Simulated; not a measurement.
**The valence band of Na2MgMnP2O7F3 as photoemission sees it**

What would valence photoemission of Na2MgMnP2O7F3 look like, and what sets its shape?

Calculated with an electronic-structure code; DFT, PBE, plane-wave PAW, default files, scalar-relativistic, in the first sound run; inputs show where later runs differ.

### Step 1. The structure

The cell holds 16 atoms: 1 Mn, 2 P, 1 Mg, 2 Na, 3 F and 7 O. Its edges and angles: a = 4.833 Å, b = 5.614 Å, c = 8.458 Å, α = 105.0°, β = 92.6°, γ = 105.0°.

### Step 2. The base run

First the ground state, then the DOS by atom and shell, which the cross sections turn into spectra. The DOS is taken on a denser mesh than the density.

The input, input.yaml:

```yaml
crystal:
  lattice:
    - [4.8325424116, 0.0, 0.0]
    - [-1.45406914, 5.4221184018, 0.0]
    - [-0.3802246942, -2.3615061507, 8.1128866003]
  atoms:
    - { symbol: Mn, position: [0.581064, 0.505565, 0.179446], spin: 4.0 }
    - { symbol: P, position: [0.196398, 0.731773, 0.445302] }
    - { symbol: P, position: [0.902796, 0.203283, 0.875002] }
    - { symbol: Mg, position: [0.350682, 0.35207, 0.660676] }
    - { symbol: Na, position: [0.256072, 0.855815, 0.998389] }
    - { symbol: Na, position: [0.86638, 0.111138, 0.317804] }
    - { symbol: F, position: [0.707837, 0.253515, 0.720545] }
    - { symbol: F, position: [0.776575, 0.770346, 0.093781] }
    - { symbol: F, position: [0.315943, 0.218432, 0.213942] }
    - { symbol: O, position: [0.175893, 0.010379, 0.508883] }
    - { symbol: O, position: [0.920132, 0.935273, 0.819196] }
    - { symbol: O, position: [0.898674, 0.543724, 0.366389] }
    - { symbol: O, position: [0.322308, 0.632487, 0.576605] }
    - { symbol: O, position: [0.404031, 0.74876, 0.304241] }
    - { symbol: O, position: [0.720582, 0.254838, 0.016207] }
    - { symbol: O, position: [0.185498, 0.412704, 0.881879] }
magnetization:
  spin_polarized: true
kpoints:
  mp_grid: { grid: [6, 4, 4] }
  band_path:
    path:
      - [[0.0, 0.0, 0.0], [-0.5, 0.0, 0.0]]
      - [[0.0, 0.0, -0.5], [0.0, 0.0, 0.0], [0.0, -0.5, 0.0]]
      - [[0.5, -0.5, 0.5], [0.0, 0.0, 0.0], [0.0, -0.5, 0.5]]
      - [[0.5, -0.5, 0.0], [0.0, 0.0, 0.0], [-0.5, 0.0, 0.5]]
    npoints: 8
scf:
  occupations: { method: fermi_dirac, width: 0.02 }
  n_extra_bands: 36
hamiltonian:
  xc: pbe
  pseudopotentials: { kind: paw }
output:
  forces: true
  stress: true
  dos:
    projected: true
    de: 0.05
    e_range: [-30, 12]
    nscf_kmesh: { grid: [8, 8, 6] }
  fatbands: true
```

Launch:

```bash
> dft run input.yaml --threads 4 --pin off --max-ram 8192MiB --backend cpu --events-out ev --progress --plain --runs-dir out
```

Numbers of over 12 decimals in the logs are rounded to 6 here.

The program printed:

```text
scf.n_extra_bands = 36 over 58 filled bands (N_el = 116.0): the run solves 94 bands
Engine: dft, aarch64-unknown-linux-gnu
Pseudopotentials: kind: paw
Pseudopotential: Mn, paw, valence charge 15, recommended cutoff 420 eV (normal), Mn.paw
Pseudopotential: P, paw, valence charge 5, recommended cutoff 420 eV (normal), P.paw
Pseudopotential: Mg, paw, valence charge 10, recommended cutoff 420 eV (normal), Mg.paw
Pseudopotential: Na, paw, valence charge 9, recommended cutoff 420 eV (normal), Na.paw
Pseudopotential: F, paw, valence charge 7, recommended cutoff 420 eV (normal), F.paw
Pseudopotential: O, paw, valence charge 6, recommended cutoff 420 eV (normal), O.paw
Functional definition: PBE
  parameter kappa = 0.804
  parameter beta = 0.066725
  exchange = pbe_x(kappa = kappa, mu = beta*pi^2/3)
  correlation = pbe_c(beta = beta)
Crystal: 16 atoms, lattice volume = 212.579 Å³
Basis set: ecut = 420 eV, 4149 PW (Γ), exchange–correlation on 72×80×120 points (8 copies of the dense FFT grid, shifted against one another)
Bands: 94, of which v1, the nominal top of the filled ones, is band 58 counted from 1 (57 counted from 0)
Symmetry: 1 space group operations
Space group: P1 (ITA 1), of the structure as read, at distance tolerance 6.0e-5 Å
Magnetic group: BNS 1.1 (UNI 1), of the structure as read, at distance tolerance 6.0e-5 Å
k-points: 52 of 96 (time reversal used)
Non-local potential: Mn, projectors of the file, l = 0: 3, l = 1: 2, l = 2: 3, l = 3: 1
Non-local potential: P, projectors of the file, l = 0: 2, l = 1: 2, l = 2: 2
Non-local potential: Mg, projectors of the file, l = 0: 3, l = 1: 2, l = 2: 1
Non-local potential: Na, projectors of the file, l = 0: 3, l = 1: 2, l = 2: 1
Non-local potential: F, projectors of the file, l = 0: 2, l = 1: 2, l = 2: 1
Non-local potential: O, projectors of the file, l = 0: 2, l = 1: 2, l = 2: 1
PAW form: soft (Blöchl's): semilocal exchange-correlation on the pseudo side does not see the compensation charge
PAW one-centre angular grid: Mn, 590 points (default); XC on 64 Gauss nodes
PAW one-centre angular grid: P, 110 points (default); XC on 64 Gauss nodes
PAW one-centre angular grid: Mg, 110 points (default); XC on 64 Gauss nodes
PAW one-centre angular grid: Na, 110 points (default); XC on 64 Gauss nodes
PAW one-centre angular grid: F, 110 points (default); XC on 64 Gauss nodes
PAW one-centre angular grid: O, 110 points (default); XC on 64 Gauss nodes
Initial density: superposition of atomic densities (chi_scale 0.1, normalization cell, long waves kept (reshape's long-wave potential 0.43 eV rms))
Starting moments: Σ|m| = 4 μB on 1 of 16 sites
Initial wavefunctions: pseudopotential atomic-orbital guess
Functional: x = pbe(κ = 0.804, μ = 0.219515), c = pbe(β = 0.066725)
SCF iter   1: F=—  HF=-16730.045598 eV  |F-HF|=—  |Δ(HF+E_count)|=         —  Δρ=1.33e-1 (↑1.23e-1 ↓1.33e-1)  dr2=1.71e2  dr2_m=4.97e-1  M=3.986 μB ∫|m|=3.993 μB  β_m=0.30  ethr=3.10e-3  ⟨swp⟩=7.5  Hψ=50808  notcnv=0  defer=1454
Mixer restart at iter 1: flushing history
preconditioner: auto → Resta (q_TF=auto, 2.466 Å⁻¹)  ε∞=2.7  [insulator: Δε(μ)=0.060 eV  Ē_g=17.971 eV  σ=0.020 eV  W_gap=0.63  n_scr=54 (ndim 8)  ℏωp=23.3 eV  f_vac=0.048  D(μ)=2.17/eV (n_scr^D=8)  ε∞_Penn≈2.7]
spin=Collinear: Resta preconditioning applied to the charge; magnetization (m = ρ↑ − ρ↓) channel mixes plain (no charge-response kernel on spin).
SCF iter   2: F=—  HF=-16719.933094 eV  |F-HF|=—  |Δ(HF+E_count)|=    1.01e1  Δρ=4.99e-2 (↑4.99e-2 ↓4.56e-2)  dr2=1.19e1  dr2_m=3.68e-1  M=4.000 μB ∫|m|=4.105 μB  β_m=0.29  ethr=3.10e-3  ⟨swp⟩=4.8  Hψ=23098  notcnv=0  defer=2931
SCF iter   3: F=—  HF=-16717.155555 eV  |F-HF|=—  |Δ(HF+E_count)|=    2.78e0  Δρ=2.96e-2 (↑2.96e-2 ↓2.71e-2)  dr2=4.23e0  dr2_m=2.07e-1  M=4.000 μB ∫|m|=4.134 μB  β_m=0.54  ethr=3.10e-3  ⟨swp⟩=3.0  Hψ=17235  notcnv=0  defer=3171
SCF iter   4: F=—  HF=-16715.958967 eV  |F-HF|=—  |Δ(HF+E_count)|=    1.20e0  Δρ=7.77e-3 (↑7.77e-3 ↓7.26e-3)  dr2=4.73e-1  dr2_m=1.20e-2  M=4.000 μB ∫|m|=4.164 μB  β_m=0.63  ethr=3.10e-3  ⟨swp⟩=3.0  Hψ=17091  notcnv=0  defer=3183
SCF iter   5: F=—  HF=-16715.885255 eV  |F-HF|=—  |Δ(HF+E_count)|=   7.37e-2  Δρ=4.06e-3 (↑4.06e-3 ↓3.64e-3)  dr2=1.06e-1  dr2_m=2.01e-3  M=4.000 μB ∫|m|=4.181 μB  β_m=0.58  ethr=4.07e-4  ⟨swp⟩=3.2  Hψ=16039  notcnv=0  defer=3179
SCF iter   6: F=—  HF=-16715.872231 eV  |F-HF|=—  |Δ(HF+E_count)|=   1.30e-2  Δρ=1.64e-3 (↑1.64e-3 ↓1.53e-3)  dr2=2.00e-2  dr2_m=9.60e-4  M=4.000 μB ∫|m|=4.170 μB  β_m=0.70  ethr=9.14e-5  ⟨swp⟩=3.0  Hψ=17340  notcnv=0  defer=3184
SCF iter   7: F=—  HF=-16715.872195 eV  |F-HF|=—  |Δ(HF+E_count)|=   3.55e-5  Δρ=9.60e-4 (↑9.12e-4 ↓9.60e-4)  dr2=6.88e-3  dr2_m=7.16e-5  M=4.000 μB ∫|m|=4.171 μB  β_m=0.65  ethr=1.73e-5  ⟨swp⟩=3.7  Hψ=16896  notcnv=0  defer=3183
SCF iter   8: F=—  HF=-16715.871742 eV  |F-HF|=—  |Δ(HF+E_count)|=   4.53e-4  Δρ=3.83e-4 (↑3.33e-4 ↓3.83e-4)  dr2=1.32e-3  dr2_m=1.79e-5  M=4.000 μB ∫|m|=4.170 μB  β_m=0.68  ethr=5.93e-6  ⟨swp⟩=3.1  Hψ=14212  notcnv=0  defer=3186
SCF iter   9: F=—  HF=-16715.871623 eV  |F-HF|=—  |Δ(HF+E_count)|=   1.19e-4  Δρ=1.41e-4 (↑1.23e-4 ↓1.41e-4)  dr2=1.82e-4  dr2_m=3.78e-6  M=4.000 μB ∫|m|=4.169 μB  β_m=0.66  ethr=1.14e-6  ⟨swp⟩=2.0  Hψ=10950  notcnv=0  defer=3186
SCF iter  10: F=—  HF=-16715.871586 eV  |F-HF|=—  |Δ(HF+E_count)|=   3.63e-5  Δρ=7.16e-5 (↑7.16e-5 ↓5.82e-5)  dr2=2.42e-5  dr2_m=7.93e-7  M=4.000 μB ∫|m|=4.169 μB  β_m=0.73  ethr=1.57e-7  ⟨swp⟩=2.0  Hψ=14742  notcnv=0  defer=3186
SCF iter  11: F=—  HF=-16715.871626 eV  |F-HF|=—  |Δ(HF+E_count)|=   3.93e-5  Δρ=2.82e-5 (↑2.73e-5 ↓2.82e-5)  dr2=5.44e-6  dr2_m=5.96e-8  M=4.000 μB ∫|m|=4.169 μB  β_m=0.80  ethr=2.09e-8  ⟨swp⟩=2.2  Hψ=14728  notcnv=0  defer=3186
SCF iter  12: F=—  HF=-16715.871626 eV  |F-HF|=—  |Δ(HF+E_count)|=   8.35e-7  Δρ=1.54e-5 (↑1.54e-5 ↓1.45e-5)  dr2=1.37e-6  dr2_m=1.07e-8  M=4.000 μB ∫|m|=4.169 μB  β_m=0.69  ethr=4.69e-9  ⟨swp⟩=2.2  Hψ=14754  notcnv=0  defer=3186
SCF iter  13: F=—  HF=-16715.871626 eV  |F-HF|=—  |Δ(HF+E_count)|=   2.75e-7  Δρ=3.25e-6 (↑3.25e-6 ↓2.92e-6)  dr2=5.51e-8  dr2_m=6.40e-10  M=4.000 μB ∫|m|=4.169 μB  β_m=0.71  ethr=1.18e-9  ⟨swp⟩=2.2  Hψ=14942  notcnv=0  defer=3186
SCF iter  14: F=-16715.871626 eV  HF=-16715.871626 eV  |F-HF|=3.51e-8  |Δ(HF+E_count)|=   3.43e-8  Δρ=2.81e-6 (↑2.81e-6 ↓2.42e-6)  dr2=5.17e-8  dr2_m=6.68e-10  M=4.000 μB ∫|m|=4.169 μB  ethr=4.75e-11  ⟨swp⟩=14.2  Hψ=77001  notcnv=0
SCF 1 converged in 14 iterations: F = -16715.871626 eV  dr2 = 5.17e-8
  greatest PAW one-centre occupation: 1.001 electrons in one spin orbital (limit 2), on the Mn atom at site 0 (counted from 0), in its partial waves of l = 1
NSCF: frozen V_eff on 60 k-points
NSCF: frozen V_eff on 196 k-points
SCF converged after 14 iterations
Magnetization: 4.0000 μB (60.0000 up, 56.0000 down)
Absolute magnetization: 4.1776 μB (∫|ρ↑−ρ↓|, with the PAW one-centre terms)
Spin contamination: 0.0345 ħ² per cell (⟨S²⟩ above its minimum at these occupations)
Per-site moments (μB) at R_I (Å): [(3.140880, 0.773575), (0.00486045, 0.632167), (0.00153198, 0.611252), (0.00018031, 0.791655), (0.000327185, 0.948184), (0.000413336, 0.928256), (0.00180303, 0.701368), (0.034602, 0.773575), (0.037587, 0.775155), (-0.00674976, 0.638534), (-0.00442123, 0.611252), (0.076414, 0.638132), (0.010715, 0.632167), (0.013874, 0.659510), (0.00798798, 0.630163), (0.00972421, 0.636031)]
Free energy (F): -16715.871626 eV
Harris-Foulkes:  -16715.871626 eV  (|F-HF|=3.51e-8)
Internal energy: -16715.871626 eV  (E = F + TS)
E sigma→0 (E₀):  -16715.871626 eV
Fermi energy:    4.674129 eV
--- Per-component energies (eV) ---
  E_band       = -1504.368188
  E_kinetic    = 2630.523866
  E_local      = -12526.812399  (includes V_loc(G=0)·N_el)
  E_nonlocal   = 1187.409200
  E_hartree    = 4725.695225
  E_xc         = -1103.744857
  E_vxc        = -1375.648206  (∫ρ·V_xc dr)
  E_paw        = -4968.082337  (= ΣΔE_a)
  E_vpaw       = -871.244343  (= ΣTr[D̂ρ^β])
  E_aug_tail   = 0.023589  (compensation charges beyond the density's cutoff)
  E_ewald      = -6660.883913
  E_smearing   = -0.000000  (= −TS)
  E_closure    = 0.000000  (closes the sum)
  Σ components = -16715.871626   (vs F -16715.871626, Δ=0.00e0)
--- Forces (eV/Å), atoms counted from 1 ---
  atom   1  Mn    -0.10194005     0.15134847     0.04438951
  atom   2  P      0.06377577     0.10202034     0.03949485
  atom   3  P      0.03238459     0.12105512    -0.06413854
  atom   4  Mg    -0.00552270    -0.01252790     0.03138719
  atom   5  Na    -0.03339907    -0.02229540     0.01510565
  atom   6  Na    -0.01927135    -0.01506191     0.01408457
  atom   7  F     -0.01329474    -0.00408979    -0.01989060
  atom   8  F     -0.09301676    -0.41731613     0.21119591
  atom   9  F      0.20602644     0.38781097    -0.03518641
  atom  10  O     -0.02880450     0.07939434     0.01911879
  atom  11  O      0.01082024    -0.10742310    -0.03355520
  atom  12  O     -0.20277319    -0.08676915    -0.14470239
  atom  13  O      0.03381837    -0.06808150     0.03858772
  atom  14  O      0.37820355    -0.24025124    -0.31930808
  atom  15  O     -0.23718667     0.09692231     0.28356677
  atom  16  O      0.01016692     0.03529269    -0.08021496
  max |Σ_I F_I| component: 6.52e-5 eV/Å
--- Stress (GPa, compression-positive) ---
       -0.321485      -0.051316       0.402009
       -0.051323      -1.077005       0.003043
        0.402005       0.003040      -0.121010
  P = ⅓ Tr σ = -0.5065 GPa (-5.065 kbar)
--- Band table (eV; the first three rows and the last of 104) ---
  k-point 0 ↑: bands = [... 54 lower, 2.5861, 2.7933, 2.8834, 2.9366, 3.1386, 3.9666, 5.3369, 7.6449, ... 32 higher]
  k-point 1 ↑: bands = [... 54 lower, 2.5670, 2.7717, 2.8407, 2.9412, 3.1378, 3.9648, 5.3387, 7.8803, ... 32 higher]
  k-point 2 ↑: bands = [... 54 lower, 2.5459, 2.7068, 2.8340, 2.9452, 3.1374, 3.9631, 5.3401, 8.2883, ... 32 higher]
  k-point 51 ↓: bands = [... 54 lower, 2.7539, 2.8589, 6.1445, 6.2741, 6.3778, 6.9542, 7.1748, 10.0591, ... 32 higher]
```

The job ended after 14 min (4 threads of Arm Neoverse N1, shared host; peak memory 3.4 GiB).

This step gave:

- free energy: -16715.8716 eV
- Fermi energy: 4.674 eV
- magnetization: 4.000 μB
- absolute magnetization: 4.178 μB
- symmetry operations: 1
- pressure: -0.5065 GPa
- gap on the k-mesh: 1.184 eV
- zero of energy: valence-band maximum
- share of occupied states in no projected shell: 0.0096 of the occupied states in the window
- gap on the path: 1.185 eV
- least direct gap on the path: 1.211 eV
- valence top on path: 0 eV

Electronic bands along the path, in eV, zero at the valence-band maximum; # counts the bands kept:

| point | up #32 | up #33 | up #34 | up #35 | down #27 | down #28 | down #29 | down #30 |
| --- | --- | --- | --- | --- | --- | --- | --- | --- |
| Γ | -1.14 | -0.94 | -0.11 | 1.26 | -1.48 | -1.34 | -1.21 | -1.18 |
| halfway | -1.13 | -0.75 | -0.07 | 1.30 | -1.48 | -1.33 | -1.23 | -1.19 |
| X | -1.15 | -0.62 | -0.02 | 1.34 | -1.48 | -1.33 | -1.25 | -1.22 |
| jump to Y | -1.13 | -0.94 | -0.11 | 1.27 | -1.52 | -1.33 | -1.25 | -1.16 |
| halfway | -1.13 | -0.94 | -0.11 | 1.26 | -1.50 | -1.33 | -1.23 | -1.17 |
| Γ | -1.14 | -0.94 | -0.11 | 1.26 | -1.48 | -1.34 | -1.21 | -1.18 |
| halfway | -1.08 | -0.94 | -0.12 | 1.28 | -1.52 | -1.33 | -1.29 | -1.15 |
| Z | -1.04 | -0.93 | -0.13 | 1.30 | -1.52 | -1.44 | -1.33 | -1.12 |
| jump to R2 | -1.14 | -0.62 | 0.00 | 1.23 | -1.48 | -1.44 | -1.32 | -1.22 |
| halfway | -1.11 | -0.75 | -0.08 | 1.25 | -1.51 | -1.32 | -1.27 | -1.20 |
| Γ | -1.14 | -0.94 | -0.11 | 1.26 | -1.48 | -1.34 | -1.21 | -1.18 |
| halfway | -1.10 | -0.94 | -0.11 | 1.26 | -1.56 | -1.35 | -1.22 | -1.17 |
| T2 | -1.07 | -0.95 | -0.11 | 1.26 | -1.64 | -1.36 | -1.25 | -1.13 |
| jump to U2 | -1.12 | -0.61 | -0.03 | 1.18 | -1.65 | -1.37 | -1.21 | -1.17 |
| halfway | -1.11 | -0.75 | -0.07 | 1.25 | -1.47 | -1.37 | -1.30 | -1.19 |
| Γ | -1.14 | -0.94 | -0.11 | 1.26 | -1.48 | -1.34 | -1.21 | -1.18 |
| halfway | -1.11 | -0.77 | -0.06 | 1.30 | -1.48 | -1.34 | -1.25 | -1.19 |
| V2 | -1.16 | -0.62 | -0.01 | 1.33 | -1.54 | -1.29 | -1.27 | -1.18 |

Of the projections kept (Mn s, Mn d, P s, P p, Mg s, Na s, F p, O s, O p, not projected), the largest for each band there; the rest of the weight can lie on other orbitals:

| point | up #32 | up #33 | up #34 | up #35 | down #27 | down #28 | down #29 | down #30 |
| --- | --- | --- | --- | --- | --- | --- | --- | --- |
| Γ | Mn d 0.52 | O p 0.49 | Mn d 0.50 | Mn d 0.57 | O p 0.92 | O p 0.94 | O p 0.97 | O p 0.96 |
| X | Mn d 0.54 | O p 0.62 | Mn d 0.47 | Mn d 0.55 | O p 0.94 | O p 0.92 | O p 0.95 | O p 0.92 |
| Y | O p 0.52 | O p 0.49 | Mn d 0.50 | Mn d 0.56 | O p 0.94 | O p 0.95 | O p 0.94 | O p 0.96 |
| Γ | Mn d 0.52 | O p 0.49 | Mn d 0.50 | Mn d 0.57 | O p 0.92 | O p 0.94 | O p 0.97 | O p 0.96 |
| Z | O p 0.55 | O p 0.49 | Mn d 0.51 | Mn d 0.55 | O p 0.93 | O p 0.94 | O p 0.94 | O p 0.98 |
| R2 | Mn d 0.57 | O p 0.61 | Mn d 0.46 | Mn d 0.55 | O p 0.92 | O p 0.96 | O p 0.94 | O p 0.91 |

The DOS has structure finer than the step of the table below, so its rows give means over 1 eV, whole bins alone (the curve runs from -26.9 to 12.5 eV). Peaks (eV: height): total -25.4: 20, -21.9: 60, -18.5: 20, -1.3: 20.6; O 2p -5.6: 8.80, -2.7: 15.5, -1.6: 9.46, -1.3: 16.0; F 2p -9.7: 7.55, -6.3: 6.95, -4.3: 6.87, -4.0: 8.36; Mn 3d 2.0: 8.84, 2.3: 8.90, 2.8: 7.22, 3.1: 4.87; P 3p -19.2: 3.56, -18.5: 3.87, -18.2: 2.95, 9.1: 2.78.

* holds the states left over by the projection beside any projected weight of its own, shared among the starred shells. DOS against E, zero at the valence-band maximum; means over each step; 7 of 15 lines; values in states/eV/cell:

| E (eV) | total | O 2p | F 2p | Mn 3d | P 3p | O 2s | P 3s |
| --- | --- | --- | --- | --- | --- | --- | --- |
| -26 | 0 | 0 | 0 | 0 | 0 | 0 | 0 |
| -25 | 2.00 | 0.0127 | 0.0141 | 9.7e-5 | 0.106 | 0.0202 | 0.0947 |
| -24 | 0 | 0 | 0 | 0 | 0 | 0 | 0 |
| -23 | 3.68 | 0.00429 | 0.00580 | 0.0458 | 0.00476 | 0.00531 | 9.3e-4 |
| -22 | 12.3 | 0.0103 | 0.0109 | 0.00751 | 0.00896 | 0.0550 | 0.0118 |
| -21 | 3.57 | 0.268 | 0.0108 | 0.0131 | 0.0500 | 2.19 | 0.786 |
| -20 | 0.433 | 0.0354 | 1.3e-4 | 0.00179 | 7.0e-4 | 0.266 | 0.111 |
| -19 | 2.74 | 0.0661 | 0.00260 | 0.0109 | 0.511 | 2.08 | 0.00770 |
| -18 | 7.26 | 0.137 | 0.00225 | 0.0310 | 1.22 | 5.67 | 0.0143 |
| -17 | 0 | 0 | 0 | 0 | 0 | 0 | 0 |
| -16 | 0 | 0 | 0 | 0 | 0 | 0 | 0 |
| -15 | 0 | 0 | 0 | 0 | 0 | 0 | 0 |
| -14 | 0 | 0 | 0 | 0 | 0 | 0 | 0 |
| -13 | 0 | 0 | 0 | 0 | 0 | 0 | 0 |
| -12 | 0 | 0 | 0 | 0 | 0 | 0 | 0 |
| -11 | 0 | 0 | 0 | 0 | 0 | 0 | 0 |
| -10 | 2.00 | 0.327 | 1.00 | 0.0152 | 0.116 | 0.232 | 0.186 |
| -9 | 0.151 | 0.0844 | 0.00434 | 0.00545 | 0.00185 | 0.0266 | 0.0189 |
| -8 | 3.52 | 1.87 | 0.424 | 0.111 | 0.180 | 0.496 | 0.279 |
| -7 | 2.33 | 1.04 | 0.750 | 0.0274 | 0.243 | 0.165 | 0.0270 |
| -6 | 10.5 | 4.81 | 3.41 | 0.512 | 0.873 | 0.481 | 0.0218 |
| -5 | 6.42 | 2.27 | 2.99 | 0.590 | 0.215 | 0.165 | 0.00946 |
| -4 | 10.5 | 4.01 | 5.23 | 0.639 | 0.224 | 0.128 | 0.00870 |
| -3 | 13.2 | 9.91 | 2.24 | 0.344 | 0.235 | 0.0826 | 0.00707 |
| -2 | 6.72 | 5.23 | 0.415 | 0.796 | 0.0960 | 0.0328 | 0.00172 |
| -1 | 7.63 | 5.58 | 0.349 | 1.52 | 0.0323 | 0.0332 | 0.00360 |
| 0 | 1.01 | 0.413 | 0.0542 | 0.489 | 0.00483 | 0.0169 | 7.7e-4 |
| 1 | 1 | 0.199 | 0.176 | 0.560 | 0.00541 | 0.0278 | 0.00362 |
| 2 | 3.00 | 0.151 | 0.139 | 2.65 | 0.0167 | 0.00663 | 0.00453 |
| 3 | 2.00 | 0.202 | 0.140 | 1.47 | 0.0157 | 0.0627 | 0.0120 |
| 4 | 0.411 | 0.0252 | 0.00630 | 0.00933 | 0.00330 | 0.0611 | 0.0341 |
| 5 | 1.23 | 0.116 | 0.0256 | 0.0145 | 0.0370 | 0.128 | 0.136 |
| 6 | 2.38 | 0.257 | 0.0500 | 0.0148 | 0.282 | 0.172 | 0.224 |
| 7 | 4.11 | 0.497 | 0.135 | 0.0151 | 0.879 | 0.186 | 0.303 |
| 8 | 5.95 | 0.572 | 0.102 | 0.0154 | 0.999 | 0.259 | 0.419 |
| 9 | 8.02 | 0.969 | 0.0733 | 0.0148 | 2.05 | 0.291 | 0.369 |
| 10 | 8.03 | 0.878 | 0.0472 | 0.0188 | 1.35 | 0.163 | 0.475 |
| 11 | 5.45 | 0.310 | 0.0234 | 0.00850 | 0.396 | 0.0517 | 0.160 |
| 12 | 5.68 | 0.203 | 0.0198 | 0.00521 | 0.280 | 0.0411 | 0.0687 |

Sums over each group's atoms; a table of it gives point samples, which can step over narrow peaks. The DOS of the group by E, zero at the valence-band maximum; 7 of 11 lines; values in states/eV:

| E (eV) | O: O 2p | F: F 2p | Mn: Mn 3d | P: P 3p | O: O 2s | P: P 3s | Na: Na 3s |
| --- | --- | --- | --- | --- | --- | --- | --- |
| -25.0 | 0 | 0 | 0 | 0 | 0 | 0 | 0 |
| -22.5 | 0.00754 | 0.00884 | 0.0337 | 0.00638 | 0.00676 | 0.00143 | 0.0749 |
| -20.0 | 0 | 0 | 0 | 0 | 0 | 0 | 0 |
| -17.5 | 0 | 0 | 0 | 0 | 0 | 0 | 0 |
| -15.0 | 0 | 0 | 0 | 0 | 0 | 0 | 0 |
| -12.5 | 0 | 0 | 0 | 0 | 0 | 0 | 0 |
| -10.0 | 0.0539 | 0.151 | 0.00253 | 0.0172 | 0.0345 | 0.0309 | 0.00140 |
| -7.5 | 1.96 | 0.904 | 0.114 | 0.380 | 0.333 | 0.129 | 0.0150 |
| -5.0 | 2.78 | 2.18 | 0.486 | 0.225 | 0.224 | 0.0156 | 0.0376 |
| -2.5 | 8.63 | 0.989 | 0.188 | 0.198 | 0.0412 | 0.00181 | 0.0196 |
| 0.0 | 1.79 | 0.237 | 2.13 | 0.0211 | 0.0739 | 0.00338 | 0.00255 |
| 2.5 | 0.0600 | 0.126 | 1.68 | 0.00261 | 0.00223 | 0.00137 | 0.00165 |
| 5.0 | 0.120 | 0.0268 | 0.0151 | 0.0317 | 0.132 | 0.144 | 0.253 |
| 7.5 | 0.541 | 0.137 | 0.0170 | 0.915 | 0.263 | 0.391 | 0.734 |
| 10.0 | 0.935 | 0.0490 | 0.0165 | 1.46 | 0.174 | 0.501 | 0.431 |

(Part 1 of 5 ends here.)

[Logs are printed without paths, hosts, clocks, repeated set-up lines and the standing remarks that a program may print on its own settings, such as how far it seeks lower states.]

[Hosts, paths, dates, database ids (printed as entryN), source tags and the programs' standing remarks are cut or masked in the printed files.]

[Maps of the electrostatic potential energy from the program leave out the sawtooth potential of an applied field or a dipole correction, so their vacuum need not be flat; work functions include it.]

[Peak lists hold at most the 14 tallest peaks of each spectrum; further lines can be left out.]
